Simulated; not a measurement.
# Simulated XPS, UPS and emission spectra of MnH12C8S2N2O2, part 3 of 4

Wanted: projected DOS of MnH12C8S2N2O2, weighted into photoemission and X-ray emission spectra, at several levels of theory.

DFT, PBE, plane-wave PAW, default files, scalar-relativistic (the session's first sound run).

So far. Step 2 (The base run): At this level the gap is 1.49 eV on the path.

**4. With PBEsol**

This step: DFT, PBEsol, plane-wave PAW, default files, scalar-relativistic.

The run is repeated with PBEsol on the same cell, to see how much the levels hang on the functional.

File input.yaml:

```yaml
crystal:
  lattice:
    - [5.914007, 0.0, 0.0]
    - [-0.922498, 8.20048, 0.0]
    - [-1.221846, -2.819028, 7.845904]
  atoms:
    - { symbol: Mn, position: [0.5, 0.5, 0.5], spin: 4.0 }
    - { symbol: S, position: [0.14632, 0.287929, 0.240535] }
    - { symbol: S, position: [0.85368, 0.712071, 0.759465] }
    - { symbol: O, position: [0.525467, 0.697941, 0.36162] }
    - { symbol: O, position: [0.474533, 0.302059, 0.63838] }
    - { symbol: "N", position: [0.26063, 0.620057, 0.644734] }
    - { symbol: "N", position: [0.73937, 0.379943, 0.355266] }
    - { symbol: C, position: [0.508328, 0.862313, 0.174647] }
    - { symbol: C, position: [0.491672, 0.137687, 0.825353] }
    - { symbol: C, position: [0.15738, 0.785066, 0.296133] }
    - { symbol: C, position: [0.84262, 0.214934, 0.703867] }
    - { symbol: C, position: [0.406153, 0.774584, 0.285097] }
    - { symbol: C, position: [0.593847, 0.225416, 0.714903] }
    - { symbol: C, position: [0.087923, 0.657388, 0.692074] }
    - { symbol: C, position: [0.912077, 0.342612, 0.307926] }
    - { symbol: H, position: [0.676556, 0.826707, 0.152778] }
    - { symbol: H, position: [0.323444, 0.173293, 0.847222] }
    - { symbol: H, position: [0.388102, 0.830737, 0.052648] }
    - { symbol: H, position: [0.611898, 0.169263, 0.947352] }
    - { symbol: H, position: [0.528458, 0.003582, 0.237507] }
    - { symbol: H, position: [0.471542, 0.996418, 0.762493] }
    - { symbol: H, position: [0.127692, 0.919597, 0.321633] }
    - { symbol: H, position: [0.872308, 0.080403, 0.678367] }
    - { symbol: H, position: [0.05104, 0.709099, 0.170012] }
    - { symbol: H, position: [0.94896, 0.290901, 0.829988] }
    - { symbol: H, position: [0.102066, 0.734143, 0.391733] }
    - { symbol: H, position: [0.897934, 0.265857, 0.608267] }
magnetization:
  spin_polarized: true
kpoints:
  mp_grid: { grid: [4, 4, 4] }
  band_path:
    path:
      - [[0.0, 0.0, 0.0], [0.0, -0.5, 0.0]]
      - [[-0.5, 0.0, 0.0], [0.0, 0.0, 0.0], [0.0, 0.0, -0.5]]
      - [[0.5, 0.5, -0.5], [0.0, 0.0, 0.0], [0.5, 0.0, -0.5]]
      - [[0.0, 0.5, -0.5], [0.0, 0.0, 0.0], [0.5, -0.5, 0.0]]
    npoints: 8
scf:
  occupations: { method: fermi_dirac, width: 0.02 }
  n_extra_bands: 40
hamiltonian:
  xc: pbesol
  pseudopotentials: { kind: paw }
output:
  forces: true
  stress: true
  dos:
    projected:
      site_lists:
        Mn: [0]
        S: [1, 2]
        O: [3, 4]
        "N": [5, 6]
        C: [7, 8, 9, 10, 11, 12, 13, 14]
        H: [15, 16, 17, 18, 19, 20, 21, 22, 23, 24, 25, 26]
    de: 0.05
    e_range: [-36, 12]
    nscf_kmesh: { grid: [6, 6, 6] }
  fatbands: true
```

Started as:

```sh
> dft run input.yaml --threads 4 --pin off --max-ram 12288MiB --backend cpu --events-out ev --progress --plain --runs-dir out
```

Numbers of over 12 decimals in the logs are rounded to 6 here.

Log:

```text
[...]
Crystal: 27 atoms, lattice volume = 380.508 Å³
Basis set: ecut = 420 eV, 7407 PW (Γ), exchange–correlation on 80×120×120 points (8 copies of the dense FFT grid, shifted against one another)
Bands: 87, of which v1, the nominal top of the filled ones, is band 47 counted from 1 (46 counted from 0)
Symmetry: 2 space group operations
[...]
k-points: 36 of 64
[...]
Starting moments: Σ|m| = 4 μB on 1 of 27 sites
[...]
SCF iter   1: F=—  HF=-9694.105078 eV  |F-HF|=—  |Δ(HF+E_count)|=         —  Δρ=6.96e-2 (↑6.96e-2 ↓6.68e-2)  dr2=8.17e1  dr2_m=1.44e-1  M=3.739 μB ∫|m|=4.081 μB  β_m=0.30  ethr=3.10e-3  ⟨swp⟩=5.4  Hψ=27449  notcnv=0  defer=1189
[...]
SCF iter  14: F=-9678.617933 eV  HF=-9678.617933 eV  |F-HF|=5.08e-9  |Δ(HF+E_count)|=   6.38e-8  Δρ=8.84e-7 (↑8.84e-7 ↓7.52e-7)  dr2=1.30e-8  dr2_m=1.95e-10  M=5.000 μB ∫|m|=5.009 μB  ethr=1.08e-10  ⟨swp⟩=14.9  Hψ=45718  notcnv=0
SCF 1 converged in 14 iterations: F = -9678.617933 eV  dr2 = 1.30e-8
[...]
SCF converged after 14 iterations
Magnetization: 5.0000 μB (49.0000 up, 44.0000 down)
Absolute magnetization: 5.0089 μB (∫|ρ↑−ρ↓|, with the PAW one-centre terms)
[...]
Per-site moments (μB) at R_I (Å): [(4.037138, 0.877267), (0.017927, 0.671628), (0.017927, 0.671628), (0.018036, 0.511807), (0.018036, 0.511807), (0.00653997, 0.489475), (0.00653997, 0.489475), (0.000689632, 0.450815), (0.000689632, 0.450815), (0.000294868, 0.450414), (0.000294868, 0.450414), (0.00367114, 0.511807), (0.00367114, 0.511807), (0.011858, 0.489475), (0.011858, 0.489475), (4.170654902065182e-5, 0.450815), ( [...]
Free energy (F): -9678.617933 eV
[...]
Internal energy: -9678.617933 eV  (E = F + TS)
E sigma→0 (E₀):  -9678.617933 eV
Fermi energy:    1.526469 eV
[...]
--- Forces (eV/Å), atoms counted from 1 ---
  atom   1  Mn     0.00000000     0.00000000     0.00000000
  atom   2  S      0.17612671     0.08934766     0.12839944
  atom   3  S     -0.17612671    -0.08934766    -0.12839944
  atom   4  O     -0.31271391     0.20074700    -0.17922066
  atom   5  O      0.31271391    -0.20074700     0.17922066
  atom   6  N      0.09246515    -0.07177579    -0.21454182
  atom   7  N     -0.09246515     0.07177579     0.21454182
  atom   8  C     -0.12061936    -0.21210901     0.17555410
  atom   9  C      0.12061936     0.21210901    -0.17555410
  atom  10  C      0.32321814    -0.04390023    -0.00649921
  atom  11  C     -0.32321814     0.04390023     0.00649921
  atom  12  C      0.14955403    -0.26691430     0.17793314
  atom  13  C     -0.14955403     0.26691430    -0.17793314
  atom  14  C      0.38551281    -0.05857200    -0.17072999
  atom  15  C     -0.38551281     0.05857200     0.17072999
  atom  16  H      0.12685481    -0.03630464     0.01238684
  atom  17  H     -0.12685481     0.03630464    -0.01238684
  atom  18  H     -0.07095724     0.02606738    -0.09519952
  atom  19  H      0.07095724    -0.02606738     0.09519952
  atom  20  H     -0.00905959     0.12570677     0.03847024
  atom  21  H      0.00905959    -0.12570677    -0.03847024
  atom  22  H      0.00737610     0.08824275    -0.02848720
  atom  23  H     -0.00737610    -0.08824275     0.02848720
  atom  24  H     -0.05376152    -0.00234436    -0.08779592
  atom  25  H      0.05376152     0.00234436     0.08779592
  atom  26  H     -0.03092136    -0.13297544     0.11722179
  atom  27  H      0.03092136     0.13297544    -0.11722179
  max |Σ_I F_I| component: 0.00e0 eV/Å
--- Stress (GPa, compression-positive) ---
       -1.990495       0.387129       0.162034
        0.387129      -1.210146       0.259683
        0.162034       0.259682      -1.088309
  P = ⅓ Tr σ = -1.4296 GPa (-14.296 kbar)
--- Band table (eV; the first three rows and the last of 72) ---
  k-point 0 ↑: bands = [... 43 lower, -1.1102, -1.1076, -0.5398, -0.2353, 0.1045, 0.7632, 2.9776, 3.0277, ... 36 higher]
  k-point 1 ↑: bands = [... 43 lower, -1.1269, -1.1138, -0.5302, -0.2303, 0.1151, 0.7933, 2.9343, 3.0358, ... 36 higher]
  k-point 2 ↑: bands = [... 43 lower, -1.1462, -1.1177, -0.5199, -0.2257, 0.1252, 0.8231, 2.9014, 3.0375, ... 36 higher]
  k-point 35 ↓: bands = [... 43 lower, -0.5674, 2.2547, 2.6482, 2.7875, 2.9897, 3.4269, 3.5149, 4.0385, ... 36 higher]
```

Run time: 4 min. Hardware: 4 threads of Intel Xeon Platinum 8259CL at 2.50GHz (Skylake/Cascade Lake), shared host; peak memory 3.5 GiB; 16 min of CPU time.

Numbers from this step:

```
free energy                                    : -9678.6179 eV
Fermi energy                                   : 1.526 eV
absolute magnetization                         : 5.009 μB
pressure                                       : -1.430 GPa
gap on the k-mesh                              : 1.424 eV
share of occupied states in no projected shell : 0.0097 of the occupied states in the window
gap on the path                                : 1.424 eV
least direct gap on the path                   : 1.458 eV
```

Electronic bands along the path, in eV, zero at the valence-band maximum; # counts the bands kept:

```tsv
point	up #32	up #33	up #34	up #35	down #28	down #29	down #30	down #31
Γ	-1.36	-1.06	-0.72	-0.06	-1.86	-1.39	-1.31	1.48
halfway	-1.37	-1.07	-0.70	-0.04	-1.87	-1.39	-1.32	1.51
X	-1.37	-1.08	-0.68	-0.01	-1.87	-1.39	-1.32	1.54
jump to Y	-1.50	-1.09	-0.63	-0.47	-1.53	-1.50	-1.41	1.43
halfway	-1.32	-1.17	-0.71	-0.26	-1.68	-1.45	-1.42	1.64
Γ	-1.36	-1.06	-0.72	-0.06	-1.86	-1.39	-1.31	1.48
halfway	-1.35	-1.05	-0.71	-0.03	-1.87	-1.39	-1.30	1.47
Z	-1.34	-1.05	-0.70	0.00	-1.86	-1.38	-1.29	1.46
jump to R2	-1.48	-1.09	-0.64	-0.47	-1.56	-1.51	-1.39	1.43
halfway	-1.33	-1.17	-0.70	-0.26	-1.68	-1.46	-1.42	1.64
Γ	-1.36	-1.06	-0.72	-0.06	-1.86	-1.39	-1.31	1.48
halfway	-1.32	-1.16	-0.72	-0.27	-1.64	-1.45	-1.43	1.66
T2	-1.41	-1.09	-0.66	-0.48	-1.56	-1.50	-1.32	1.42
jump to U2	-1.36	-1.06	-0.73	-0.04	-1.84	-1.39	-1.31	1.57
halfway	-1.36	-1.06	-0.71	-0.05	-1.88	-1.39	-1.31	1.50
Γ	-1.36	-1.06	-0.72	-0.06	-1.86	-1.39	-1.31	1.48
halfway	-1.33	-1.18	-0.72	-0.26	-1.64	-1.45	-1.43	1.67
V2	-1.41	-1.10	-0.67	-0.47	-1.55	-1.50	-1.31	1.43
```

Of the projections kept (Mn s, Mn d, S s, S p, O s, O p, N s, N p, C s, C p, H s, not projected), the largest for each band there; the rest of the weight can lie on other orbitals:

```tsv
point	up #32	up #33	up #34	up #35	down #28	down #29	down #30	down #31
Γ	S p 0.73	S p 0.54	Mn d 0.50	Mn d 0.49	O p 0.57	S p 0.60	S p 0.73	Mn d 0.54
X	S p 0.72	S p 0.53	Mn d 0.49	Mn d 0.48	S p 0.61	S p 0.57	S p 0.72	Mn d 0.59
Y	S p 0.74	S p 0.53	Mn d 0.43	Mn d 0.62	S p 0.67	S p 0.66	S p 0.75	Mn d 0.72
Γ	S p 0.73	S p 0.54	Mn d 0.50	Mn d 0.49	O p 0.57	S p 0.60	S p 0.73	Mn d 0.54
Z	S p 0.72	S p 0.54	Mn d 0.49	Mn d 0.48	S p 0.60	S p 0.60	S p 0.72	Mn d 0.52
R2	S p 0.73	S p 0.53	Mn d 0.44	Mn d 0.61	S p 0.67	S p 0.67	S p 0.74	Mn d 0.72
```

Maxima picked by a test of local sharpness, so broad peaks and shoulders can be missing; peaks within 0.45 eV of a curve's cut are left out. Valence peaks, by row, the first 40 of 49 rows:

```tsv
photon energy (eV)	binding energy (eV)	height (% of the maximum within 13 eV)	main shell	its share (%)
21.2	5.247	97.5	C 2p	53.98
21.2	4.547	100	C 2p	48.9
21.2	2.097	40.12	O 2p	40
21.2	1.447	32.56	S 3p	46.51
60	21.95	40.5	O 2s	58.61
60	17.95	38.02	N 2s	47.11
60	14.9	33.23	C 2s	63.79
60	14.25	26.62	S 3s	37.4
60	13.1	28.78	C 2s	66.99
60	9.097	39.21	O 2p	47.31
60	7.097	100	C 2p	38.53
60	5.297	75.23	C 2p	45.02
60	4.547	94.37	O 2p	37.59
60	2.097	80.32	O 2p	43.34
60	0.6966	21.03	Mn 3d	56.6
400	21.95	126.8	O 2s	85.04
400	17.95	84.81	N 2s	64.01
400	14.9	61.26	C 2s	71.25
400	14.25	74.71	S 3s	73.83
400	13.1	43.04	C 2s	92.25
400	9.097	47.25	O 2s	42.35
400	7.097	80.69	O 2p	18.26
400	5.347	46.11	S 3p	22.2
400	4.547	45.76	O 2p	32.86
400	2.147	100	Mn 3d	60.71
400	1.447	72.57	S 3p	64.64
400	0.6966	36.3	Mn 3d	68.01
1487	21.95	197.6	O 2s	88.94
1487	17.95	121.8	N 2s	64.67
1487	14.9	86.52	C 2s	65
1487	14.25	184.9	S 3s	87.31
1487	13.1	55.06	C 2s	92.92
1487	9.097	59.03	O 2s	55.26
1487	7.047	100	S 3s	42.43
1487	5.347	42.97	N 2s	26.67
1487	4.547	26.12	S 3p	38.94
1487	2.147	51.82	Mn 3d	45.09
1487	1.447	53.21	S 3p	79.61
5415	21.95	169.7	O 2s	90.56
5415	18	102.4	N 2s	61.49
```

Spectra as before, but with a recipe of its own (widths, and in some runs the light), which changes peak heights and what is resolved: Gaussian 0.35 eV, Lorentzian 0.2 eV plus 0 times the binding energy, linear light, analyser at 10°, Fermi edge at 300 K; some photon energies differ too.

Side by side:

```tsv
quantity	this run	base run	difference
gap on the path (eV)	1.4237	1.4904	-0.0667
least direct gap on the path (eV)	1.4581	1.5006	-0.0425
gap on the k-mesh (eV)	1.4237	1.4904	-0.0667
```

The two runs differ clearly in the gap on the path: 1.42 eV against 1.49 eV.

At this level the gap is 1.42 eV on the path.

**5. With r²SCAN**

This step: DFT, r2SCAN, plane-wave PAW, default files, scalar-relativistic.

The run is repeated with r²SCAN on the same cell, to see how much the levels hang on the functional.

Edit input.yaml of step 4 so:

```diff
@@ -48,3 +48,3 @@
 hamiltonian:
-  xc: pbesol
+  xc: r2scan
   pseudopotentials: { kind: paw }
```

Log:

```text
[...]
Crystal: 27 atoms, lattice volume = 380.508 Å³
Basis set: ecut = 500 eV, 9649 PW (Γ), exchange–correlation on 180×256×256 points (64 copies of the dense FFT grid, shifted against one another)
Bands: 87, of which v1, the nominal top of the filled ones, is band 47 counted from 1 (46 counted from 0)
Symmetry: 2 space group operations
[...]
k-points: 36 of 64
[...]
Starting moments: Σ|m| = 4 μB on 1 of 27 sites
[...]
SCF iter   1: F=—  HF=-9842.829002 eV  |F-HF|=—  |Δ(HF+E_count)|=         —  Δρ=6.98e-2 (↑6.98e-2 ↓5.35e-2)  dr2=6.19e1  dr2_τ=1.13e0  dr2_m=6.52e-1  M=4.676 μB ∫|m|=4.678 μB  β_m=1.00  ethr=3.10e-3  ⟨swp⟩=5.8  Hψ=29109  notcnv=0  defer=873
[...]
SCF iter  16: F=-9829.135629 eV  HF=-9829.135629 eV  |F-HF|=1.05e-8  |Δ(HF+E_count)|=   4.50e-8  Δρ=7.07e-7 (↑6.61e-7 ↓7.07e-7)  dr2=4.39e-9  dr2_τ=9.76e-11  dr2_m=5.08e-11  M=5.000 μB ∫|m|=5.020 μB  ethr=2.26e-11  ⟨swp⟩=13.2  Hψ=46452  notcnv=0
SCF 1 converged in 16 iterations: F = -9829.135629 eV  dr2 = 4.39e-9
[...]
this state was not tested for a lower state beside it, because the mixer in use, unlike msr1, does not test its closes by its own steps (another_mixer; see scf.mixing.algorithm and scf.lower_state_search)
[...]
SCF converged after 16 iterations
Magnetization: 5.0000 μB (49.0000 up, 44.0000 down)
Absolute magnetization: 5.0204 μB (∫|ρ↑−ρ↓|, with the PAW one-centre terms)
[...]
Per-site moments (μB) at R_I (Å): [(4.157127, 0.877267), (0.014539, 0.671628), (0.014539, 0.671628), (0.015697, 0.511807), (0.015697, 0.511807), (0.00338288, 0.489475), (0.00338288, 0.489475), (0.000479407, 0.450815), (0.000479407, 0.450815), (9.192601282151542e-5, 0.450414), (9.192601282148312e-5, 0.450414), (0.00320709, 0.511807), (0.00320709, 0.511807), (0.011587, 0.489475), (0.011587, 0.489475), (3.60755067508426 [...]
Free energy (F): -9829.135629 eV
[...]
Internal energy: -9829.135629 eV  (E = F + TS)
E sigma→0 (E₀):  -9829.135629 eV
Fermi energy:    1.561083 eV
[...]
--- Forces (eV/Å), atoms counted from 1 ---
  atom   1  Mn     0.00000000     0.00000000     0.00000000
  atom   2  S      0.00071280     0.06753332     0.07892166
  atom   3  S     -0.00071280    -0.06753332    -0.07892166
  atom   4  O     -0.56170657     0.52103963    -0.37700034
  atom   5  O      0.56170657    -0.52103963     0.37700034
  atom   6  N     -0.91417313     0.12577504     0.21185819
  atom   7  N      0.91417313    -0.12577504    -0.21185819
  atom   8  C      0.05429291     0.07174654    -0.05247050
  atom   9  C     -0.05429291    -0.07174654     0.05247050
  atom  10  C     -0.08582007    -0.05150279     0.01458415
  atom  11  C      0.08582007     0.05150279    -0.01458415
  atom  12  C      0.40873155    -0.52512569     0.36513163
  atom  13  C     -0.40873155     0.52512569    -0.36513163
  atom  14  C      1.05721600    -0.16215619    -0.37719039
  atom  15  C     -1.05721600     0.16215619     0.37719039
  atom  16  H     -0.22595253     0.03999779     0.07040748
  atom  17  H      0.22595253    -0.03999779    -0.07040748
  atom  18  H      0.09306885     0.00250923     0.19747275
  atom  19  H     -0.09306885    -0.00250923    -0.19747275
  atom  20  H      0.01859580    -0.17574611    -0.10157658
  atom  21  H     -0.01859580     0.17574611     0.10157658
  atom  22  H      0.11495604    -0.23528341    -0.08262705
  atom  23  H     -0.11495604     0.23528341     0.08262705
  atom  24  H      0.07806953     0.07030393     0.21897175
  atom  25  H     -0.07806953    -0.07030393    -0.21897175
  atom  26  H      0.09671948     0.10827523    -0.13968424
  atom  27  H     -0.09671948    -0.10827523     0.13968424
  max |Σ_I F_I| component: 0.00e0 eV/Å
--- Stress (GPa, compression-positive) ---
       -3.132323       0.678849       0.175382
        0.678849      -2.013245       0.304544
        0.175381       0.304543      -1.770112
  P = ⅓ Tr σ = -2.3052 GPa (-23.052 kbar)
--- Band table (eV; the first three rows and the last of 72) ---
  k-point 0 ↑: bands = [... 43 lower, -1.6028, -1.4515, -0.7757, -0.5482, -0.4011, 0.3055, 3.1686, 3.2386, ... 36 higher]
  k-point 1 ↑: bands = [... 43 lower, -1.6055, -1.4720, -0.7666, -0.5444, -0.3903, 0.3372, 3.1255, 3.2496, ... 36 higher]
  k-point 2 ↑: bands = [... 43 lower, -1.6076, -1.4931, -0.7563, -0.5409, -0.3802, 0.3684, 3.0913, 3.2553, ... 36 higher]
  k-point 35 ↓: bands = [... 43 lower, -0.8135, 2.8823, 3.1270, 3.1996, 3.5666, 4.1561, 4.2945, 4.7593, ... 36 higher]
```

It took 8 min on 4 threads; peak memory 4.9 GiB; 31 min of CPU time.

Numbers from this step:

```yaml
free_energy: -9829.1356 eV
fermi_energy: 1.561 eV
absolute_magnetization: 5.020 μB
pressure: -2.305 GPa
gap_on_the_k_mesh: 2.367 eV
share_of_occupied_states_in_no_projected_shell: 0.01 of the occupied states in the window
gap_on_the_path: 2.367 eV
least_direct_gap_on_the_path: 2.367 eV
```

Electronic bands along the path, in eV, zero at the valence-band maximum; # counts the bands kept:

```tsv
point	up #32	up #33	up #34	up #35	down #27	down #28	down #29	down #30
Γ	-1.14	-0.92	-0.77	-0.06	-1.75	-1.69	-1.17	-1.10
halfway	-1.15	-0.93	-0.75	-0.04	-1.76	-1.64	-1.17	-1.10
X	-1.15	-0.95	-0.73	-0.01	-1.77	-1.61	-1.18	-1.10
jump to Y	-1.27	-0.96	-0.63	-0.55	-1.78	-1.30	-1.29	-1.20
halfway	-1.15	-1.01	-0.74	-0.28	-1.77	-1.45	-1.24	-1.20
Γ	-1.14	-0.92	-0.77	-0.06	-1.75	-1.69	-1.17	-1.10
halfway	-1.14	-0.91	-0.76	-0.03	-1.77	-1.65	-1.17	-1.09
Z	-1.12	-0.91	-0.75	0.00	-1.79	-1.61	-1.17	-1.08
jump to R2	-1.26	-0.95	-0.65	-0.54	-1.83	-1.34	-1.27	-1.18
halfway	-1.16	-1.01	-0.73	-0.28	-1.76	-1.44	-1.25	-1.19
Γ	-1.14	-0.92	-0.77	-0.06	-1.75	-1.69	-1.17	-1.10
halfway	-1.15	-1.01	-0.75	-0.28	-1.79	-1.40	-1.23	-1.20
T2	-1.18	-0.96	-0.65	-0.57	-1.85	-1.32	-1.29	-1.11
jump to U2	-1.14	-0.92	-0.78	-0.05	-1.73	-1.68	-1.17	-1.10
halfway	-1.14	-0.92	-0.76	-0.05	-1.75	-1.68	-1.17	-1.10
Γ	-1.14	-0.92	-0.77	-0.06	-1.75	-1.69	-1.17	-1.10
halfway	-1.16	-1.02	-0.74	-0.28	-1.80	-1.40	-1.24	-1.20
V2	-1.18	-0.96	-0.65	-0.57	-1.84	-1.34	-1.26	-1.10
```

Of the projections kept (Mn s, Mn d, S s, S p, O s, O p, N s, N p, C s, C p, H s, not projected), the largest for each band there; the rest of the weight can lie on other orbitals:

```tsv
point	up #32	up #33	up #34	up #35	down #27	down #28	down #29	down #30
Γ	S p 0.72	S p 0.59	Mn d 0.46	Mn d 0.43	O p 0.42	S p 0.64	S p 0.63	S p 0.72
X	S p 0.71	S p 0.58	Mn d 0.45	Mn d 0.41	O p 0.48	S p 0.64	S p 0.60	S p 0.71
Y	S p 0.74	S p 0.59	Mn d 0.49	Mn d 0.45	S p 0.49	S p 0.68	S p 0.67	S p 0.74
Γ	S p 0.72	S p 0.59	Mn d 0.46	Mn d 0.43	O p 0.42	S p 0.64	S p 0.63	S p 0.72
Z	S p 0.72	S p 0.59	Mn d 0.45	Mn d 0.41	O p 0.44	S p 0.64	S p 0.63	S p 0.72
R2	S p 0.73	S p 0.58	Mn d 0.47	Mn d 0.48	S p 0.55	S p 0.68	S p 0.68	S p 0.73
```

The DOS has structure finer than the step of the table below, so its rows give means over 2 eV, whole bins alone (the curve runs from -24.5 to 11.4 eV). Peaks (eV: height): total -23.0: 40, -15.6: 40, -13.7: 31.4, -7.0: 38.6; C 2p -14.7: 9.36, -7.0: 21.7, -5.3: 12.9, -4.4: 10.3; O 2p -9.4: 4.86, -7.0: 6.03, -4.5: 7.11, -2.0: 8.59; S 3p -2.0: 2.12, -1.8: 3.57, -1.2: 11.4, -1.0: 5.68; N 2p -5.2: 3.17, -4.4: 4.15, -1.2: 4.27, 4.6: 2.55.

* holds the states left over by the projection beside any projected weight of its own. DOS against E, zero at the valence-band maximum; means over each step; 7 of 13 lines; values in states/eV/cell:

```tsv
E (eV)	total	C 2p	O 2p	S 3p	N 2p	H 1s	Mn 3d
-22	1.18	0.171	0.0669	8.0e-5	1.8e-4	0.00993	0.00170
-20	0	0	0	0	0	0	0
-18	2.00	0.202	3.2e-4	0.0367	0.182	0.00133	0.00497
-16	2.00	0.359	0.0183	8.1e-5	1.3e-4	0.399	8.0e-4
-14	4.00	1.01	0.0197	0.0718	0.00190	0.588	0.00372
-12	0	0	0	0	0	0	0
-10	2.00	0.430	0.508	0.00296	0.0104	0.333	0.0119
-8	6.32	2.67	0.994	0.336	0.431	0.712	0.0940
-6	8.74	3.80	0.526	0.737	1.11	1.60	0.135
-4	7.05	3.02	1.18	0.538	1.10	0.957	0.156
-2	7.06	0.566	1.29	2.31	0.953	0.0581	1.72
0	1.33	0.0388	0.125	0.417	0.189	0.00420	0.492
2	2.21	1.02	0.420	0.0256	0.0260	0.248	0.378
4	5.74	1.45	0.127	0.355	0.859	0.304	1.61
6	7.39	0.979	0.0251	0.702	0.379	1.06	0.313
8	10.3	1.55	0.0592	0.192	0.0839	1.99	0.0328
10	8.60	1.12	0.0337	0.0748	0.0492	1.15	0.0124
```

This run's widths, added to any smearing of the DOS itself: Gaussian 0.15 eV, Lorentzian 0.05 eV plus 0.08 an eV of depth. Table of intensity by binding energy, zero at the valence-band maximum; values in % of the maximum within 13 eV:

```tsv
binding energy (eV)	21.2 eV	60 eV	1253.6 eV	1486.7 eV	8047.8 eV
-1	0.732	1.09	1.29	1.31	1.00
0	5.32	11.5	14.6	14.1	6.22
1	31.0	37.1	64.2	63.6	27.1
2	60.5	93.4	68.9	65.9	25.8
3	15.5	34.1	32.1	30.5	12.4
4	37.8	32.2	17.6	17.4	10.1
5	83.7	59.2	37.5	38.2	32.3
6	26.9	27.7	36.6	39.0	49.1
7	-	60.6	66.6	71.4	91.3
8	-	17.2	24.8	26.7	35.5
9	-	13.1	20.3	21.6	22.9
10	-	7.81	12.8	13.6	14.7
11	-	2.79	5.65	6.11	7.70
12	-	2.59	6.75	7.37	10.0
13	-	5.37	15.3	16.8	22.5
14	-	11.3	39.6	44.0	67.3
15	-	12.1	55.9	63.0	107
16	-	8.10	27.3	29.8	39.2
17	-	3.71	13.0	14.1	17.9
18	-	5.31	18.8	20.3	23.0
19	-	8.72	31.0	33.3	36.2
20	-	3.58	13.5	14.6	16.1
21	-	2.56	11.2	12.0	13.3
22	-	4.07	20.3	21.9	23.9
23	-	7.46	38.9	42.0	45.4
24	-	3.67	18.8	20.3	22.1
```

Spectra as before, but with a recipe of its own (widths, and in some runs the light), which changes peak heights and what is resolved: Gaussian 0.15 eV, Lorentzian 0.05 eV plus 0.08 times the binding energy, unpolarised light, analyser at 54.7°, Fermi edge at 20 K; some photon energies differ too.

Side by side:

```tsv
quantity	this run	base run	difference
gap on the path (eV)	2.3669	1.4904	0.876
least direct gap on the path (eV)	2.3669	1.5006	0.866
gap on the k-mesh (eV)	2.3669	1.4904	0.877
```

The two runs differ clearly in the gap on the k-mesh: 2.37 eV against 1.49 eV.

At this level the gap is 2.37 eV on the path.

(Part 3 of 4 ends here.)

[Logs are printed without paths, hosts, clocks, repeated set-up lines and the standing remarks that a program may print on its own settings, such as how far it seeks lower states.]

[Hosts, paths, dates, database ids (printed as entryN), source tags and the programs' standing remarks are cut or masked in the printed files.]

[Maps of the electrostatic potential energy from the program leave out the sawtooth potential of an applied field or a dipole correction, so their vacuum need not be flat; work functions include it.]

[Peak lists hold at most the 14 tallest peaks of each spectrum; further lines can be left out.]
